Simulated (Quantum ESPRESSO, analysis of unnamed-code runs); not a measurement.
# Calculated records

**Vibrations at Be_Si in Si (Fd-3m) from displaced atoms (Quantum ESPRESSO)**

The cell holds 64 atoms: 63 Si and 1 Be. Cell: a = 10.936 Å, b = 10.936 Å, c = 10.936 Å, α = 90.0°, β = 90.0°, γ = 90.0°. It derives from Si. Nearest the centre at fractional (0.500, 0.500, 0.500): Be57 at 0.00 Å, Si38 at 2.22 Å, Si16 at 2.22 Å, Si61 at 2.22 Å, Si23 at 2.22 Å, Si59 at 3.83 Å, Si44 at 3.83 Å, Si34 at 3.83 Å. The cell carries charge −2.

| Quantity | Value |
| --- | --- |
| method | Quantum ESPRESSO plane-wave DFT, PBE, GBRV 1.5 PBE potentials; relaxation of all atoms of a defect supercell at fixed charge in a uniform background (and 2 further levels or steps) |
| program | Quantum ESPRESSO 7.5 and analysis of the unnamed code runs 0.2.0 |
| settings of one run | cutoff 612.256 eV, 137 bands, potential files Si: si_pbe_v1.uspp.F.UPF, Be: be_pbe_v1.4.uspp.F.UPF, valence Si: 4.0, Be: 4.0 e, potential kinds Si: us, Be: us |
| cost | 31 runs, 38 min in all on 4 MPI ranks of Arm Neoverse V2, shared host (the runs of this entry) |
| notes | The cell carries charge −2 in a uniform background. Limits: harmonic modes at zero temperature, one cell at the zone centre, and PBE’s own bond lengths, which move frequencies by a few per cent; hydrogen in a bridge or a short hydrogen bond is strongly anharmonic, and modes on the outer displaced atoms depend on the cut. |
| atoms displaced | 5 |
| highest modes | 576 (3 modes), 337 (5 modes), 330, 327 (3 modes) cm⁻¹ |
| highest mode lies on | Be57, share 0.82 |

The highest mode lies at 576 cm⁻¹, with a share of 0.82 on Be57. In the relaxed cell the nearest neighbours of Be57 are Si61 at 2.22 Å, Si23 at 2.22 Å and Si16 at 2.22 Å.

[Hosts, paths, dates, database ids (printed as entryN), source tags and the programs' standing remarks are cut or masked in the printed files.]
